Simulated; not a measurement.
# Simulated STM of Ir(100)-(3x1)-Au surface alloy, part 2 of 3

What would an STM show on Ir(100)-(3x1)-Au surface alloy at several biases?

Plane-wave DFT, LDA, built-in PAW (the session's first sound run).

So far, work function, upper face (eV): step 2 (relaxing the slab) 5.77.

## Step 3: Images and spectra

This step: plane-wave DFT, LDA, built-in PAW; Tersoff-Hamann images.

In the Tersoff-Hamann model the current follows the density of the states between the Fermi level and the bias, at the tip's place. That density is a faint tail, so the mesh is dense, empty bands are added and converged tightly, and narrow windows give the spectrum.

The input, input.yaml:

```yaml
crystal:
  lattice:
    - [8.1458701193, 0.0, 0.0]
    - [0.0, 2.7152900398, 0.0]
    - [0.0, 0.0, 23.06]
  atoms:
    - { symbol: Ir, position: [0.1666666667, 0.5, 0.3686036427] }
    - { symbol: Ir, position: [0.5000000017, 0.5, 0.3686036427] }
    - { symbol: Ir, position: [0.8333333317, 0.5, 0.3686036427] }
    - { symbol: Ir, position: [1.7e-09, 0.0, 0.4518647008] }
    - { symbol: Ir, position: [0.3333333317, 0.0, 0.4518647008] }
    - { symbol: Ir, position: [0.6666666667, 0.0, 0.4518647008] }
    - { symbol: Ir, position: [0.1666666667, 0.5, 0.5329209982] }
    - { symbol: Ir, position: [0.4986930654, 0.5, 0.5331712048] }
    - { symbol: Ir, position: [0.8346402679, 0.5, 0.5331712048] }
    - { symbol: Ir, position: [0.0050244113, 0.0, 0.6112275852] }
    - { symbol: Ir, position: [0.3283089221, 0.0, 0.6112275852] }
    - { symbol: Au, position: [0.6666666667, 0.0, 0.6229493781] }
kpoints:
  mp_grid: { grid: [8, 22, 1] }
hamiltonian:
  xc: lda
scf:
  occupations: { method: fermi_dirac, width: 0.05 }
  convergence: { dr2_threshold: 1.0e-09 }
  n_extra_bands: 25
efield:
  axis: 3
  dipole_correction: true
  ramp_position: 0.97
  ramp_width: 0.06
output:
  band_densities:
    - { e_range: [-0.1, 0] }
    - { e_range: [-0.5, 0] }
    - { e_range: [-1.0, 0] }
    - { e_range: [0, 0.1] }
    - { e_range: [0, 0.5] }
    - { e_range: [0, 1.0] }
    - { e_range: [-2.0, -1.8] }
    - { e_range: [-1.8, -1.6] }
    - { e_range: [-1.6, -1.4] }
    - { e_range: [-1.4, -1.2] }
    - { e_range: [-1.2, -1.0] }
    - { e_range: [-1.0, -0.8] }
    - { e_range: [-0.8, -0.6] }
    - { e_range: [-0.6, -0.4] }
    - { e_range: [-0.4, -0.2] }
    - { e_range: [-0.2, 0.0] }
    - { e_range: [0.0, 0.2] }
    - { e_range: [0.2, 0.4] }
    - { e_range: [0.4, 0.6] }
    - { e_range: [0.6, 0.8] }
    - { e_range: [0.8, 1.0] }
    - { e_range: [1.0, 1.2] }
    - { e_range: [1.2, 1.4] }
    - { e_range: [1.4, 1.6] }
    - { e_range: [1.6, 1.8] }
    - { e_range: [1.8, 2.0] }
  band_residual_tolerance: 0.0001
  dos: { projected: true, e_range: [-5, 4] }
  write_potential: true
  write_density: true
  volumetric_format: npy
```

Run with:

```sh
$ dft run input.yaml --threads 4 --pin off --max-ram 6144MiB --backend cpu --events-out ev --progress --plain --runs-dir out
```

Numbers of over 12 decimals in the logs are rounded to 6 here.

The log of the run:

```text
[...]
Crystal: 12 atoms, lattice volume = 510.050 Å³
Basis set: ecut = 420 eV, 10067 PW (Γ)
Bands: 128, of which v1, the nominal top of the filled ones, is band 103 counted from 1 (102 counted from 0)
Symmetry: 4 space group operations
[...]
k-points: 60 of 176
[...]
SCF iter   1: F=—  HF=-141152.936754 eV  |F-HF|=—  |Δ(HF+E_count)|=         —  Δρ=9.32e-3  dr2=2.97e0  ethr=1.77e-3  p=0.036 e·Å  D=1.28e-2 V/Å  ΔV_dip=-0.29 eV  dr2_dipole=2.83e-1  V_vac-E_F(+/−)=5.26/5.55 eV  ⟨swp⟩=8.0  Hψ=33121  notcnv=0  defer=372
[...]
SCF iter  11: F=-141152.805412 eV  HF=-141152.805412 eV  |F-HF|=2.33e-10  |Δ(HF+E_count)|=   1.23e-8  Δρ=2.36e-7  dr2=6.05e-10  ethr=1.00e-12  p=0.012 e·Å  D=4.13e-3 V/Å  ΔV_dip=-0.10 eV  dr2_dipole=1.42e-11  V_vac-E_F(+/−)=5.78/5.88 eV  ⟨swp⟩=21.1  Hψ=32660  notcnv=0
SCF 1 converged in 11 iterations: F = -141152.805412 eV  dr2 = 6.05e-10
[...]
NSCF: frozen V_eff on 16 k-points
efield: sawtooth ramp at fractional position 0.9700 (kept from the solve that this one continues, or follows in the run), width 0.0600; the density the first Hamiltonian is built on has a dipole p = 0.012 e·Å; the dipole correction subtracts the counter field D = 4.13e-3 V/Å, which shifts the + side's vacuum level by -0.10 eV against the − side's; the planar-averaged density in the ramp window peaks in size at 1.6e-6 e/Å³
[...]
SCF converged after 11 iterations
Free energy (F): -141152.805412 eV
[...]
Internal energy: -141152.688703 eV  (E = F + TS)
E sigma→0 (E₀):  -141152.747057 eV
Entropy (-TS):   -0.116709 eV (-9.726 meV/atom)
Fermi energy:    4.542054 eV
Dipole field:    D = 0.004133 V/Å  (p = 0.011649 e·Å, saw-weighted, corrected)
Work function:   Φ+ = 5.7828 eV   Φ− = 5.8781 eV
[...]
--- Band table (eV; the first three rows and the last of 60) ---
  k-point 0: bands = [... 99 lower, 4.0843, 4.0846, 4.2120, 4.3156, 4.4709, 4.5701, 4.5983, 4.6973, ... 21 higher]
  k-point 1: bands = [... 99 lower, 3.9766, 4.0639, 4.1970, 4.2280, 4.4593, 4.5344, 4.5540, 4.7787, ... 21 higher]
  k-point 2: bands = [... 99 lower, 3.8524, 3.9265, 4.1568, 4.2087, 4.3437, 4.5686, 4.5997, 4.6649, ... 21 higher]
  k-point 59: bands = [... 99 lower, 5.0735, 5.0780, 5.2566, 5.3126, 5.5242, 5.8982, 6.0030, 6.0238, ... 21 higher]
--- Band densities, each state counted as filled ---
  window                                       electrons  max residual (eV)  cut levels
  e_range: [-0.1, 0]                            1.386364             4.3e-6           0
  e_range: [-0.5, 0]                            8.170455             4.3e-6           0
  e_range: [-1, 0]                             15.306818             4.3e-6           0
  e_range: [0, 0.1]                             1.340909             1.6e-5           0
  e_range: [0, 0.5]                             6.840909             5.0e-5           0
  e_range: [0, 1]                              14.125000             5.0e-5           0
  e_range: [-2, -1.8]                           3.079545             2.1e-6           0
  e_range: [-1.8, -1.6]                         3.113636             2.3e-6           0
  e_range: [-1.6, -1.4]                         2.920455             2.2e-6           0
  e_range: [-1.4, -1.2]                         2.590909             2.0e-6           0
  e_range: [-1.2, -1]                           3.386364             2.1e-6           0
  e_range: [-1, -0.8]                           3.215909             1.9e-6           0
  e_range: [-0.8, -0.6]                         2.636364             2.5e-6           0
  e_range: [-0.6, -0.4]                         2.886364             2.1e-6           0
  e_range: [-0.4, -0.2]                         3.443182             2.4e-6           0
  e_range: [-0.2, 0]                            3.125000             4.3e-6           0
  e_range: [0, 0.2]                             2.920455             3.0e-5           0
  e_range: [0.2, 0.4]                           2.431818             5.0e-5           0
  e_range: [0.4, 0.6]                           2.784091             4.7e-5           0
  e_range: [0.6, 0.8]                           3.022727             3.4e-5           0
  e_range: [0.8, 1]                             2.965909             3.2e-5           0
  e_range: [1, 1.2]                             2.829545             2.8e-5           0
  e_range: [1.2, 1.4]                           2.295455             3.1e-5           0
  e_range: [1.4, 1.6]                           0.840909             2.6e-5           0
  e_range: [1.6, 1.8]                           1.170455             2.7e-5           0
  e_range: [1.8, 2]                             0.363636             2.4e-5           0
```

Elapsed: 2.7 min, on 4 threads of AMD EPYC 7B13 (Zen 3), shared host; peak memory 4.3 GiB.

This step gave:

```yaml
energy_at_zero_smearing: -141152.7471 eV
work_function_upper_face: 5.783 eV
work_function_lower_face: 5.878 eV
dipole_along_the_normal: 0.01165 e·Å
decay_constant_at_minus_0p1_v: 1.298 Å⁻¹
decay_constant_at_minus_0p5_v: 1.326 Å⁻¹
decay_constant_at_minus_1_v: 1.347 Å⁻¹
decay_constant_at_plus_0p1_v: 1.296 Å⁻¹
decay_constant_at_plus_0p5_v: 1.291 Å⁻¹
decay_constant_at_plus_1_v: 1.234 Å⁻¹
step_between_the_vacuum_levels: -0.09531 eV
```

Tip height over the top atom over a1 and a2. Constant current at the density 2.177e-05 e/Å^3, sample bias +1 V.

Ten even steps from '0' (3.91 Å) to '9' (4.08 Å):
```
543222223455556678999998766555
543221223455556678999998766555
443211123445555678899988765555
443211123445555677899987765555
432211122344555567899987655554
432110112344445567889887655444
332100012334444567888887654444
322100012234444567788877654444
322100012233444556788876554443
321100011233444556788876554443
322100012233444556788876554443
322100012234444567788877654444
332100012334444567888887654444
432110112344445567889887655444
432211122344555567899987655554
443211123445555677899987765555
443211123445555678899988765555
543221223455556678999998766555
543222223455556678999998766555
543322233455556678999998766555
```
Columns: a1 from 0 to 0.967; rows upwards: a2 from 0 to 0.95.

Tip height over the top atom over a1 and a2. Constant current at the density 9.123e-05 e/Å^3, sample bias -0.1 V.

Ten even steps from '0' (2.34 Å) to '9' (2.62 Å):
```
999877789999865445678765445689
999876789999764445677765444679
998766678998754334677764334578
888655568888653334566654333568
887654567887643223456543223467
776543456777542123455543212457
766432346676531112344432111356
665321235666431001334331001346
665321235665421001233321001245
654311134565420001233321000245
665321235665421001233321001245
665321235666431001334331001346
766432346676531112344432111356
776543456777542123455543212457
887654567887643223456543223467
888655568888653334566654333568
998766678998754334677764334578
999876789999764445677765444679
999877789999865445678765445689
999877789999865445678765445689
```
Columns: a1 from 0 to 0.967; rows upwards: a2 from 0 to 0.95.

Tip height over the top atom over a1 and a2. Constant current at the density 9.365e-06 e/Å^3, sample bias -0.5 V.

Ten even steps from '0' (3.958 Å) to '9' (4.036 Å):
```
776433346777765567899987655677
775433345777665567899987655667
765432345677655557889887555567
665322235666655456788876545566
654321234566554456788876544556
654211124566543345677765433456
553210123555543335667665333455
543200023455433334566654333345
543100013455432234566654322345
543100013455432234566654322345
543100013455432234566654322345
543200023455433334566654333345
553210123555543335667665333455
654211124566543345677765433456
654321234566554456788876544556
665322235666655456788876545566
765432345677655557889887555567
775433345777665567899987655667
776433346777765567899987655677
776533356777766667899987666677
```
Columns: a1 from 0 to 0.967; rows upwards: a2 from 0 to 0.95.

Tip height over the top atom over a1 and a2. Constant current at the density 8.723e-04 e/Å^3, sample bias -1 V.

Ten even steps from '0' (2.35 Å) to '9' (2.60 Å):
```
999877789999865445778775445689
999877789999765445677765445679
998776778998764345677765434678
888766678888754334566654334578
887655567887653223456543223567
777655567777642122455542212467
776544456776532112344432112356
666543456666531001233321001356
665433345666431000233320001346
665433345666431000223220001346
665433345666431000233320001346
666543456666531001233321001356
776544456776532112344432112356
777655567777642122455542212467
887655567887653223456543223567
888766678888754334566654334578
998776778998764345677765434678
999877789999765445677765445679
999877789999865445778775445689
999877789999865455788875545689
```
Columns: a1 from 0 to 0.967; rows upwards: a2 from 0 to 0.95.

Density over a1 and a2. Constant height 4 Å over the top atom, sample bias +0.1 V.

Ten even steps from '_' (0.97 × 1e-6 e/Å³) to '@' (1.77 × 1e-6 e/Å³):
```
====--::::::::::--======++++++**##%%@@@@@@@@@@%%##**++++++==
==----::::::::::----======++++**##%%%%@@@@@@%%%%##**++++====
==----::......::----======++++****##%%@@@@@@%%##****++++====
==--::::......::::--========++****##%%@@@@@@%%##****++======
----::..........::----======++++**##%%@@@@@@%%##**++++======
----::..______..::----======++++**##%%@@@@@@%%##**++++======
--::::..______..::::----======++**##%%%%@@%%%%##**++======--
--::....______....::----======++**##%%%%%%%%%%##**++======--
--::..__________..::----======++**##%%%%%%%%%%##**++======--
--::..__________..::----======++**##%%%%%%%%%%##**++======--
--::..__________..::----======++**##%%%%%%%%%%##**++======--
--::....______....::----======++**##%%%%%%%%%%##**++======--
--::::..______..::::----======++**##%%%%@@%%%%##**++======--
----::..______..::----======++++**##%%@@@@@@%%##**++++======
----::..........::----======++++**##%%@@@@@@%%##**++++======
==--::::......::::--========++****##%%@@@@@@%%##****++======
==----::......::----======++++****##%%@@@@@@%%##****++++====
==----::::::::::----======++++**##%%%%@@@@@@%%%%##**++++====
====--::::::::::--======++++++**##%%@@@@@@@@@@%%##**++++++==
====--::::::::::--======++++++**##%%@@@@@@@@@@%%##**++++++==
```
Columns: a1 from 0 to 0.967; rows upwards: a2 from 0 to 0.95.

The local density of states 4 A over the top atom by energy, zero at the Fermi level; values in e/(Å³ eV):

| energy (eV) | mean over the cell | over Au (atom 12) | over Ir (atom 10) |
| --- | --- | --- | --- |
| -1.90 | 3.2e-6 | 4.5e-6 | 2.7e-6 |
| -1.70 | 4.7e-6 | 8.3e-6 | 3.3e-6 |
| -1.50 | 7.8e-6 | 1.1e-5 | 6.3e-6 |
| -1.30 | 6.8e-6 | 8.0e-6 | 6.1e-6 |
| -1.10 | 1.2e-5 | 1.3e-5 | 1.2e-5 |
| -0.90 | 1.8e-5 | 1.5e-5 | 2.0e-5 |
| -0.70 | 1.1e-5 | 1.0e-5 | 1.2e-5 |
| -0.50 | 1.6e-5 | 1.7e-5 | 1.7e-5 |
| -0.30 | 2.1e-5 | 2.6e-5 | 2.1e-5 |
| -0.10 | 1.7e-5 | 1.6e-5 | 1.9e-5 |
| -0.05 | 2.0e-5 | 2.0e-5 | 2.2e-5 |
| 0.05 | 1.4e-5 | 1.8e-5 | 1.3e-5 |
| 0.10 | 1.6e-5 | 1.8e-5 | 1.8e-5 |
| 0.30 | 1.0e-5 | 1.0e-5 | 1.2e-5 |
| 0.50 | 2.0e-5 | 2.9e-5 | 1.9e-5 |
| 0.70 | 3.5e-5 | 4.9e-5 | 3.1e-5 |
| 0.90 | 2.7e-5 | 2.7e-5 | 2.9e-5 |
| 1.10 | 1.6e-5 | 2.3e-5 | 1.5e-5 |
| 1.30 | 3.0e-5 | 4.7e-5 | 2.5e-5 |
| 1.50 | 1.7e-5 | 2.1e-5 | 1.7e-5 |
| 1.70 | 5.4e-5 | 8.0e-5 | 4.6e-5 |
| 1.90 | 1.8e-5 | 1.7e-5 | 2.0e-5 |

States from -0.5 to 0 eV. Planar mean of the window's density against height over the top atom:

| height over the top atom (Å) | planar mean of the window's density (e/Å³) |
| --- | --- |
| 1.50 | 0.00527 |
| 1.75 | 0.00296 |
| 2.00 | 0.00163 |
| 2.25 | 8.8e-4 |
| 2.50 | 4.7e-4 |
| 2.75 | 2.5e-4 |
| 3.00 | 1.3e-4 |
| 3.25 | 6.8e-5 |
| 3.50 | 3.5e-5 |
| 3.75 | 1.8e-5 |
| 4.00 | 9.4e-6 |
| 4.25 | 4.8e-6 |
| 4.50 | 2.5e-6 |
| 4.75 | 1.3e-6 |
| 5.00 | 6.5e-7 |
| 5.25 | 3.3e-7 |
| 5.50 | 1.7e-7 |
| 5.75 | 8.8e-8 |
| 6.00 | 4.5e-8 |
| 6.25 | 2.3e-8 |
| 6.50 | 1.2e-8 |
| 6.75 | 6.2e-9 |
| 7.00 | 3.2e-9 |

Projected DOS per atom over height of the atomic layer and energy from the Fermi level. Layers: Ir3 Ir3 Ir3 Ir2Au from below.

Values in states/eV, 22 rows by 4 columns, each cell a mean:
```
0.17 0.18 0.21 0.16
0.16 0.20 0.22 0.15
0.17 0.23 0.21 0.18
0.21 0.28 0.24 0.21
0.29 0.28 0.27 0.23
0.38 0.30 0.30 0.29
0.74 0.83 0.84 0.68
1.40 1.42 1.30 0.74
1.15 1.23 1.20 0.92
1.39 0.98 1.02 1.11
1.97 1.10 1.06 1.35
1.69 0.83 0.98 1.16
1.68 0.82 1.14 1.09
1.58 0.95 0.99 1.28
1.87 0.93 0.83 1.47
1.84 0.94 0.95 1.71
1.05 0.65 0.53 1.62
1.49 1.13 1.10 1.60
1.51 1.80 1.92 1.67
0.88 1.09 1.22 1.54
0.96 1.17 1.01 1.41
1.02 1.16 0.89 1.23
```
Columns: height of the atomic layer (Å) from 8.5 to 14.2; rows upwards: energy from the Fermi level (eV) from -4.97 to 3.92.

Band density in the ca plane at fractional y = 0.000, with atoms of Ir and Au within 0.2 Å of it.

Ten steps, logarithmic in the rise over the least value, from '0' (0.000 Å⁻³) to '9' (0.057 Å⁻³), each cell a mean:
```
00112222357777521126999986421000000000000000
01223333245665422213678875321000000000000000
01234443223333212322246654210000000000000000
01234443222322112332234443210000000000000000
01234443234554312222234433210000000000000000
01123332357777521121246544311000000000000000
00112222368888731110367654321000000000000000
00112221368888731110367655321000000000000000
01123332357887521111246654311000000000000000
01234443235665312222234433210000000000000000
01234443223332112332234443210000000000000000
01234443223332112322246654210000000000000000
01223333245565322223568865321000000000000000
00112222357777521126999986421000000000000000
00111111368788631037999997421000000000000000
00111111257777521126899886421000000000000000
01122222235654322223687665421000000000000000
01233321113432123432344554321000000000000000
01233321113432123432344554321000000000000000
01123222134554222323687665321000000000000000
00112211246777521125898886421000000000000000
00111111368788631037999997421000000000000000
```
Columns run along c (16.0 Å, from fractional 0.27 to 0.96 of the cell), rows up along a (8.1 Å). Atoms in or near the plane, at fractional coordinates: Ir at (0.45, 0.00), Ir at (0.45, 0.33), Ir at (0.45, 0.67), Ir at (0.61, 0.01), Ir at (0.61, 0.33), Au at (0.62, 0.67).

Band density in the ca plane at fractional y = 0.000, with atoms of Ir and Au within 0.2 Å of it.

Ten steps, logarithmic in the rise over the least value, from '0' (0.00 Å⁻³) to '9' (0.28 Å⁻³), each cell a mean:
```
01122222367888731126999986421000000000000000
01233333246776522224678875321000000000000000
11234443224554213322346654311000000000000000
11344443223432112332234443210000000000000000
01234443334664322332234443211000000000000000
01223333346786532221256654321000000000000000
01112222468888741111467765421000000000000000
01112222478888741111477765421000000000000000
01223333356886531221356654321000000000000000
01234443334664322332234443211000000000000000
11244443223432112332234443210000000000000000
11234443224553213322346654311000000000000000
01233433246776422223668875321000000000000000
01122322357888631126899986421000000000000000
01122222478888741037999986421000000000000000
01123322368887532126998886421000000000000000
01234433345775322224687665321000000000000000
01234443223443122322344454311000000000000000
01234443223442112322344444311000000000000000
01234443345675322223677665321000000000000000
01223332367887532126898886421000000000000000
01122222479888741037999986421000000000000000
```
Columns run along c (16.0 Å, from fractional 0.27 to 0.96 of the cell), rows up along a (8.1 Å). Atoms in or near the plane, at fractional coordinates: Ir at (0.45, 0.00), Ir at (0.45, 0.33), Ir at (0.45, 0.67), Ir at (0.61, 0.01), Ir at (0.61, 0.33), Au at (0.62, 0.67).

Band density in the ca plane at fractional y = 0.000, with atoms of Ir and Au within 0.2 Å of it.

Ten steps, logarithmic in the rise over the least value, from '0' (0.00 Å⁻³) to '9' (0.57 Å⁻³), each cell a mean:
```
01122322367788631136999986421000000000000000
01233433245776422224678875321000000000000000
01234443223553222322356654210000000000000000
01234443222432113332234443210000000000000000
01234443324664222332234443210000000000000000
01223333346886532221256654321000000000000000
01122222468888741111467765321000000000000000
01122222478888741111467765321000000000000000
01223333356886532221256664321000000000000000
01234443334664322332234443210000000000000000
01234443223442113332234443210000000000000000
01234443223443213322345554210000000000000000
01233433235776422223578765321000000000000000
01123322357788631136889986421000000000000000
01122222368888741037999997421000000000000000
01123332367777532136898886421000000000000000
01233443345665322224687665321000000000000000
01234443223443123322344444311000000000000000
01234443223442113321344444311000000000000000
01234443335665322223677665321000000000000000
01223332357777532126898886421000000000000000
01122222368888741037999997421000000000000000
```
Columns run along c (16.0 Å, from fractional 0.27 to 0.96 of the cell), rows up along a (8.1 Å). Atoms in or near the plane, at fractional coordinates: Ir at (0.45, 0.00), Ir at (0.45, 0.33), Ir at (0.45, 0.67), Ir at (0.61, 0.01), Ir at (0.61, 0.33), Au at (0.62, 0.67).

By hand: a state at energy E under a flat barrier decays with κ = 0.512 √(barrier in eV) Å⁻¹. For the window at +0.1 V the mean barrier is 5.78 − (+0.05) = 5.73 eV, so κ = 1.23 Å⁻¹ for states at the zone centre; the fit gives 1.30 Å⁻¹. It is larger, as for states with momentum along the surface, which decay faster.

Over the biases and setpoints the corrugation runs from 0.074 to 0.39 Å.

[end of part 2 of 3]

[Logs are printed without paths, hosts, clocks, repeated set-up lines and the standing remarks that a program may print on its own settings, such as how far it seeks lower states.]

[Hosts, paths, dates, database ids (printed as entryN), source tags and the programs' standing remarks are cut or masked in the printed files.]
